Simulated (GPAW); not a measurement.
# 2H-TiI2 monolayer: work function by functional and basis

Wanted: work functions and dipole of 2H-TiI2 monolayer, with the cost of each level. Where a layer proves gapped, the work function hangs on where the smearing puts the Fermi level, and the band edges take its place.

Method: GPAW, PAW setups; layer in a repeated cell with vacuum, relaxation of atoms and in-plane cell, in the first sound run; inputs show where later runs differ, in GPAW 26.7.0.

## Step 1: Starting point

The cell holds 3 atoms: 2 I and 1 Ti. Its edges and angles: a = 3.865 Å, b = 3.865 Å, c = 17.798 Å, α = 90.0°, β = 90.0°, γ = 120.0°. Vacuum lies along c.

## Step 2: Relaxation

The atoms are relaxed first, since the surface dipole, and with it the work function, follows the positions of the outer layers.

Input file run.py:

```python
import json
import numpy as np
from ase import Atoms
from ase.filters import FrechetCellFilter
from ase.optimize import BFGS
from gpaw import GPAW, PW

slab = Atoms(
    ['I', 'Ti', 'I'],
    positions=[
        [-0.00000, 2.23144, 7.00000],
        [0.00000, 0.00000, 8.89884],
        [-0.00000, 2.23144, 10.79768]],
    cell=[[3.86496, 0.0, 0.0], [-1.93248, 3.34715, 0.0], [0.0, 0.0, 17.7977]],
    pbc=[True, True, True])

slab.calc = GPAW(mode=PW(600), xc='PBE', kpts={'size': (9, 9, 1), 'gamma': True},
                 occupations={'name': 'fermi-dirac', 'width': 0.05}, nbands='160%',
                 convergence={'density': 1e-05}, maxiter=200,
                 symmetry={'tolerance': 1e-3}, txt='slab.txt')
result = {}
# The in-plane cell is free; stress needs a cell that repeats along all three vectors
path = []
opt = BFGS(FrechetCellFilter(slab, mask=[1, 1, 0, 0, 0, 1]), maxstep=0.2)
opt.attach(lambda: path.append((slab.get_potential_energy(), slab.positions.tolist(), slab.get_forces().tolist())))
result['relaxed'] = bool(opt.run(fmax=0.02, steps=45))
result['path'] = path
result['cell'] = slab.cell.tolist()
print('in-plane lattice', slab.cell.cellpar().round(4)[[0, 1, 5]])
energy = slab.get_potential_energy()
fermi = slab.calc.get_fermi_level()
v = slab.calc.get_electrostatic_potential().mean((0, 1)) - fermi
n = slab.calc.get_pseudo_density().mean((0, 1))
L = slab.cell[2, 2]
z = np.arange(len(v)) * L / len(v)
low, high = slab.positions[:, 2].min(), slab.positions[:, 2].max()
below, above = np.interp([low - 4.8, high + 4.8], z, v)
slopes = [np.interp(x, z, np.gradient(v, z)) for x in (low - 4.8, high + 4.8)]
eps = np.array([[slab.calc.get_eigenvalues(k, s) for k in range(len(slab.calc.get_ibz_k_points()))]
                for s in range(slab.calc.get_number_of_spins())]) - fermi
top, bottom = eps[eps < 0].max(), eps[eps > 0].min()
dipole = slab.get_dipole_moment()[2]
print(f'energy {energy:.4f} eV, Fermi level {fermi:.4f} eV, dipole {dipole:.5f} e A')
print(f'potential 4.8 A off the faces, from the Fermi level: lower {below:.4f} eV, upper {above:.4f} eV')
print(f'slope of the potential there: lower {slopes[0]:.5f}, upper {slopes[1]:.5f} eV/A')
print(f'nearest levels on the mesh: {top:.4f} and {bottom:.4f} eV')
print('magnetic moment', round(slab.get_magnetic_moment(), 3))
result.update(energy=energy, fermi=fermi, dipole=dipole, below=below, above=above, slopes=slopes, edges=[top, bottom],
              z=z.tolist(), v=v.tolist(), n=n.tolist(), positions=slab.positions.tolist(),
              forces=slab.get_forces(apply_constraint=False).tolist(), moments=slab.get_magnetic_moments().tolist())
json.dump(result, open('result.json', 'w'))
```

The run is started by

```console
> OMP_NUM_THREADS=1 OPENBLAS_NUM_THREADS=1 python run.py
```

The program printed:

```text
Step          Energy          fmax
BFGS:    0      -11.527383        0.715299
BFGS:    1      -11.552402        0.642318
BFGS:    2      -11.635535        0.163251
BFGS:    3      -11.640654        0.028133
BFGS:    4      -11.640615        0.007875
in-plane lattice [  3.7655   3.7655 120.    ]
energy -11.6405 eV, Fermi level 0.8350 eV, dipole -0.00010 e A
potential 4.8 A off the faces, from the Fermi level: lower 3.3837 eV, upper 3.3847 eV
slope of the potential there: lower -0.00051, upper 0.00008 eV/A
nearest levels on the mesh: -0.2893 and 0.3876 eV
magnetic moment 0.0
```

The job ended after 2.2 min (1 thread of AMD EPYC 9R14 (Zen 4), shared host; peak memory 0.32 GiB).

Numbers from this step:

| Property | Result |
| --- | --- |
| dipole along the normal | -9.85e-5 e·Å |
| levels nearest the Fermi level on the mesh | -0.2893, 0.3876 eV from the Fermi level |

The electrostatic potential energy of an electron (without an applied field's), less the Fermi level, planar mean by z:

z (Å), electrostatic potential energy of an electron (without an applied field's), less the Fermi level, planar mean (eV) and a bar from the least value:
```
      0.0        3.4 ##############################
      0.5        3.4 ##############################
      1.0        3.4 ##############################
      1.5        3.4 ##############################
      2.0        3.4 ##############################
      2.5        3.4 ##############################
      3.0        3.4 ##############################
      3.5        3.4 ##############################
      4.0        3.4 ##############################
      4.5        3.4 ##############################
      5.0        3.2 ##############################
      5.5        2.8 #############################
      6.0        0.8 ###########################
      6.5       -6.8 #################
      7.0      -19.5 
      7.5      -12.1 ##########
      8.0       -4.0 ####################
      8.5       -7.7 ###############
      9.0      -11.6 ##########
      9.5       -5.0 ###################
     10.0       -5.7 ##################
     10.5      -17.5 ###
     11.0      -15.2 ######
     11.5       -2.6 ######################
     12.0        1.9 ############################
     12.5        3.1 ##############################
     13.0        3.3 ##############################
     13.5        3.4 ##############################
     14.0        3.4 ##############################
     14.5        3.4 ##############################
     15.0        3.4 ##############################
     15.5        3.4 ##############################
     16.0        3.4 ##############################
     16.5        3.4 ##############################
     17.0        3.4 ##############################
     17.5        3.4 ##############################
```

The pseudo valence density, planar mean oscillates, so the rows of the table below give means over windows of 1.1 Å about each position, cut where the curve ends. Its maxima inside the range that stand out by 2 % of the span (Å: e/Å³): 6.6: 0.311, 7.6: 0.355, 8.8: 0.995, 10.2: 0.355, 11.2: 0.311. Its minima: 7.1: 0.156, 8.1: 0.279, 9.7: 0.279, 10.7: 0.156.

Table of pseudo valence density, planar mean by z; means over each step:

| z (Å) | pseudo valence density, planar mean (e/Å³) |
| --- | --- |
| 2.75 | 1.6e-5 |
| 3.85 | 3.4e-4 |
| 4.95 | 0.00890 |
| 6.05 | 0.150 |
| 7.15 | 0.256 |
| 8.25 | 0.459 |
| 9.35 | 0.577 |
| 10.45 | 0.263 |
| 11.55 | 0.194 |
| 12.65 | 0.0158 |
| 13.75 | 6.1e-4 |
| 14.85 | 2.7e-5 |

The relaxation lowered the energy of the cell by 0.113 eV (energies extrapolated to zero smearing; the optimiser's log prints free energies). The largest force left on a free atom is 0.0061 eV/Å.

## Step 3: Plane waves, PBE

With the geometry fixed, the planar mean of the potential gives the vacuum level on each side.

This step: GPAW, PAW setups; slab in vacuum (GPAW 26.7.0).

The cell differs from the one that the last finished run ended in (c 17.798 → 17.629 Å).

Changes to run.py since step 2:

```diff
@@ -3,4 +3,2 @@
 from ase import Atoms
-from ase.filters import FrechetCellFilter
-from ase.optimize import BFGS
 from gpaw import GPAW, PW
@@ -10,21 +8,14 @@
     positions=[
-        [-0.00000, 2.23144, 7.00000],
-        [0.00000, 0.00000, 8.89884],
-        [-0.00000, 2.23144, 10.79768]],
-    cell=[[3.86496, 0.0, 0.0], [-1.93248, 3.34715, 0.0], [0.0, 0.0, 17.7977]],
-    pbc=[True, True, True])
+        [-0.00000, 2.17401, 7.00000],
+        [0.00000, -0.00000, 8.81434],
+        [-0.00000, 2.17401, 10.62868]],
+    cell=[[3.76548, 0.0, 0.0], [-1.88274, 3.261, 0.0], [0.0, 0.0, 17.6287]],
+    pbc=[True, True, False])
 
-slab.calc = GPAW(mode=PW(600), xc='PBE', kpts={'size': (9, 9, 1), 'gamma': True},
+slab.calc = GPAW(mode=PW(400), xc='PBE', kpts={'size': (9, 9, 1), 'gamma': True},
                  occupations={'name': 'fermi-dirac', 'width': 0.05}, nbands='160%',
                  convergence={'density': 1e-05}, maxiter=200,
+                 poissonsolver={'dipolelayer': 'xy'},
                  symmetry={'tolerance': 1e-3}, txt='slab.txt')
 result = {}
-# The in-plane cell is free; stress needs a cell that repeats along all three vectors
-path = []
-opt = BFGS(FrechetCellFilter(slab, mask=[1, 1, 0, 0, 0, 1]), maxstep=0.2)
-opt.attach(lambda: path.append((slab.get_potential_energy(), slab.positions.tolist(), slab.get_forces().tolist())))
-result['relaxed'] = bool(opt.run(fmax=0.02, steps=45))
-result['path'] = path
-result['cell'] = slab.cell.tolist()
-print('in-plane lattice', slab.cell.cellpar().round(4)[[0, 1, 5]])
 energy = slab.get_potential_energy()
```

The program printed:

```text
energy -11.5800 eV, Fermi level 0.8773 eV, dipole -0.00010 e A
potential 4.8 A off the faces, from the Fermi level: lower 3.3811 eV, upper 3.3849 eV
slope of the potential there: lower -0.00031, upper 0.00031 eV/A
nearest levels on the mesh: -0.2902 and 0.3874 eV
magnetic moment 0.0
```

Run time: 21 s. Hardware: 1 thread; peak memory 0.19 GiB.

Numbers from this step:

| Property | Result |
| --- | --- |
| dipole along the normal | -1.03e-4 e·Å |
| levels nearest the Fermi level on the mesh | -0.2902, 0.3874 eV from the Fermi level |
| upper work function | 3.385 eV |
| lower work function | 3.381 eV |
| upper ionisation energy | 3.675 eV |

The electrostatic potential energy of an electron (without an applied field's), less the Fermi level, planar mean by z:

z (Å), electrostatic potential energy of an electron (without an applied field's), less the Fermi level, planar mean (eV) and a bar from the least value:
```
      0.0        3.4 ##############################
      0.5        3.4 ##############################
      1.0        3.4 ##############################
      1.5        3.4 ##############################
      2.0        3.4 ##############################
      2.5        3.4 ##############################
      3.0        3.4 ##############################
      3.5        3.4 ##############################
      4.0        3.4 ##############################
      4.5        3.3 ##############################
      5.0        3.2 ##############################
      5.5        2.6 #############################
      6.0        0.1 ##########################
      6.5       -9.0 ##############
      7.0      -19.9 
      7.5      -10.0 #############
      8.0       -3.9 #####################
      8.5       -9.0 ##############
      9.0      -10.7 ############
      9.5       -4.4 ####################
     10.0       -7.2 ################
     10.5      -19.1 #
     11.0      -12.8 #########
     11.5       -1.4 ########################
     12.0        2.3 #############################
     12.5        3.1 ##############################
     13.0        3.3 ##############################
     13.5        3.4 ##############################
     14.0        3.4 ##############################
     14.5        3.4 ##############################
     15.0        3.4 ##############################
     15.5        3.4 ##############################
     16.0        3.4 ##############################
     16.5        3.4 ##############################
     17.0        3.4 ##############################
     17.5        3.4 ##############################
```

Table of pseudo valence density, planar mean by z:

z (Å), pseudo valence density, planar mean (e/Å³) and a bar from the least value:
```
     0.00       0.00 
     0.63       0.00 
     1.26       0.00 
     1.89       0.00 
     2.31       0.00 
     2.94       0.00 
     3.57       0.00 
     4.20       0.00 
     4.83       0.00 
     5.46       0.03 #
     6.09       0.17 ######
     6.51       0.31 ###########
     7.14       0.19 #######
     7.77       0.31 ###########
     8.39       0.52 ##################
     9.02       0.84 ##############################
     9.65       0.27 ##########
    10.28       0.32 ###########
    10.91       0.26 #########
    11.33       0.26 #########
    11.96       0.06 ##
    12.59       0.01 
    13.22       0.00 
    13.85       0.00 
    14.48       0.00 
    15.11       0.00 
    15.53       0.00 
    16.16       0.00 
    16.79       0.00 
    17.42       0.00
```

The layer is gapped, so the Fermi level lies somewhere inside the gap, set by smearing and numerics, and these work functions are no property of the material; the band edges below the vacuum level are. The potential is flat to 3.1e-4 eV/Å where it is read, so the vacuum is wide enough.

## Step 4: OptPBE vdW: xc = "optPBE-vdW"

The same geometry under optPBE-vdW, to see how far the functional moves the levels against the vacuum (the van der Waals functionals take revPBE setups).

Changes to run.py since step 3:

```diff
@@ -14,3 +14,3 @@
 
-slab.calc = GPAW(mode=PW(400), xc='PBE', kpts={'size': (9, 9, 1), 'gamma': True},
+slab.calc = GPAW(mode=PW(400), xc='optPBE-vdW', kpts={'size': (9, 9, 1), 'gamma': True},
                  occupations={'name': 'fermi-dirac', 'width': 0.05}, nbands='160%',
```

The program printed:

```text
energy -49.1028 eV, Fermi level 0.6784 eV, dipole -0.00010 e A
potential 4.8 A off the faces, from the Fermi level: lower 3.6519 eV, upper 3.6557 eV
slope of the potential there: lower -0.00045, upper 0.00045 eV/A
nearest levels on the mesh: -0.2803 and 0.3658 eV
magnetic moment 0.0
```

It took 31 s on 1 thread; peak memory 0.33 GiB.

This step gave:

```
levels nearest the Fermi level on the mesh : -0.2803, 0.3658 eV from the Fermi level
upper work function                        : 3.656 eV
lower work function                        : 3.652 eV
upper ionisation energy                    : 3.936 eV
```

Electrostatic potential energy of an electron (without an applied field's), less the Fermi level, planar mean against z:

| z (Å) | electrostatic potential energy of an electron (without an applied field's), less the Fermi level, planar mean (eV) |
| --- | --- |
| 0.0 | 3.65 |
| 0.5 | 3.65 |
| 1.0 | 3.65 |
| 1.5 | 3.65 |
| 2.0 | 3.65 |
| 2.5 | 3.65 |
| 3.0 | 3.65 |
| 3.5 | 3.65 |
| 4.0 | 3.64 |
| 4.5 | 3.60 |
| 5.0 | 3.44 |
| 5.5 | 2.81 |
| 6.0 | 0.224 |
| 6.5 | -8.90 |
| 7.0 | -19.8 |
| 7.5 | -9.91 |
| 8.0 | -3.87 |
| 8.5 | -8.93 |
| 9.0 | -10.7 |
| 9.5 | -4.33 |
| 10.0 | -7.11 |
| 10.5 | -19.0 |
| 11.0 | -12.7 |
| 11.5 | -1.25 |
| 12.0 | 2.45 |
| 12.5 | 3.36 |
| 13.0 | 3.58 |
| 13.5 | 3.64 |
| 14.0 | 3.65 |
| 14.5 | 3.65 |
| 15.0 | 3.66 |
| 15.5 | 3.66 |
| 16.0 | 3.66 |
| 16.5 | 3.66 |
| 17.0 | 3.66 |
| 17.5 | 3.65 |

The pseudo valence density, planar mean by z:

| z (Å) | pseudo valence density, planar mean (e/Å³) |
| --- | --- |
| 0.00 | 0 |
| 0.42 | 0 |
| 0.84 | 0 |
| 1.47 | 1.5e-6 |
| 1.89 | 2.9e-6 |
| 2.31 | 7.1e-6 |
| 2.73 | 2.0e-5 |
| 3.36 | 1.0e-4 |
| 3.78 | 3.1e-4 |
| 4.20 | 9.4e-4 |
| 4.62 | 0.00296 |
| 5.25 | 0.0179 |
| 5.67 | 0.0590 |
| 6.09 | 0.173 |
| 6.51 | 0.311 |
| 7.14 | 0.194 |
| 7.56 | 0.355 |
| 7.97 | 0.274 |
| 8.39 | 0.519 |
| 9.02 | 0.845 |
| 9.44 | 0.323 |
| 9.86 | 0.310 |
| 10.28 | 0.315 |
| 10.91 | 0.256 |
| 11.33 | 0.260 |
| 11.75 | 0.104 |
| 12.17 | 0.0326 |
| 12.80 | 0.00535 |
| 13.22 | 0.00166 |
| 13.64 | 5.4e-4 |
| 14.06 | 1.8e-4 |
| 14.69 | 3.2e-5 |
| 15.11 | 1.0e-5 |
| 15.53 | 3.2e-6 |
| 15.95 | 0 |
| 16.58 | 0 |
| 17.00 | 0 |
| 17.42 | 0 |

Force by atom:

| atom | x (eV/Å) | y (eV/Å) | z (eV/Å) | size |
| --- | --- | --- | --- | --- |
| I1 | 0.000 | 0.000 | -0.208 | 0.208 |
| Ti2 | 0.000 | 0.000 | 0.000 | 0.000 |
| I3 | 0.000 | 0.000 | 0.208 | 0.208 |

The highest filled level lies 0.280 eV under the Fermi level, so the ionisation energy from the upper face is 3.656 + 0.280 = 3.936 eV, against 3.675 eV in the base run.

## Step 5: Self-consistent run: xc = "revPBE"

The same geometry under revPBE, to see how far the functional moves the levels against the vacuum.

Changes to run.py since step 4:

```diff
@@ -14,3 +14,3 @@
 
-slab.calc = GPAW(mode=PW(400), xc='optPBE-vdW', kpts={'size': (9, 9, 1), 'gamma': True},
+slab.calc = GPAW(mode=PW(400), xc='revPBE', kpts={'size': (9, 9, 1), 'gamma': True},
                  occupations={'name': 'fermi-dirac', 'width': 0.05}, nbands='160%',
```

The program printed:

```text
energy -10.7170 eV, Fermi level 0.9700 eV, dipole -0.00010 e A
potential 4.8 A off the faces, from the Fermi level: lower 3.2791 eV, upper 3.2830 eV
slope of the potential there: lower -0.00035, upper 0.00035 eV/A
nearest levels on the mesh: -0.2911 and 0.3815 eV
magnetic moment 0.0
```

The job ended after 21 s (1 thread; peak memory 0.19 GiB).

This step gave:

```
levels nearest the Fermi level on the mesh : -0.2911, 0.3815 eV from the Fermi level
upper work function                        : 3.283 eV
lower work function                        : 3.279 eV
upper ionisation energy                    : 3.574 eV
```

The highest filled level lies 0.291 eV under the Fermi level, so the ionisation energy from the upper face is 3.283 + 0.291 = 3.574 eV, against 3.675 eV in the base run.

## Step 6: Self-consistent run: xc = "RPBE"

The same geometry under RPBE, to see how far the functional moves the levels against the vacuum.

Changes to run.py since step 5:

```diff
@@ -14,3 +14,3 @@
 
-slab.calc = GPAW(mode=PW(400), xc='revPBE', kpts={'size': (9, 9, 1), 'gamma': True},
+slab.calc = GPAW(mode=PW(400), xc='RPBE', kpts={'size': (9, 9, 1), 'gamma': True},
                  occupations={'name': 'fermi-dirac', 'width': 0.05}, nbands='160%',
```

The program printed:

```text
energy -10.5922 eV, Fermi level 0.9787 eV, dipole -0.00010 e A
potential 4.8 A off the faces, from the Fermi level: lower 3.2813 eV, upper 3.2851 eV
slope of the potential there: lower -0.00036, upper 0.00036 eV/A
nearest levels on the mesh: -0.2898 and 0.3812 eV
magnetic moment 0.0
```

Elapsed: 18 s, on 1 thread; peak memory 0.19 GiB.

This step gave:

* levels nearest the Fermi level on the mesh: -0.2898, 0.3812 eV from the Fermi level
* upper work function: 3.285 eV
* lower work function: 3.281 eV
* upper ionisation energy: 3.575 eV

The highest filled level lies 0.290 eV under the Fermi level, so the ionisation energy from the upper face is 3.285 + 0.290 = 3.575 eV, against 3.675 eV in the base run.

(Continued in part 2 of 2.)

[Logs are printed without paths, hosts, clocks, repeated set-up lines and the standing remarks that a program may print on its own settings, such as how far it seeks lower states.]

[Hosts, paths, dates, database ids (printed as entryN), source tags and the programs' standing remarks are cut or masked in the printed files.]
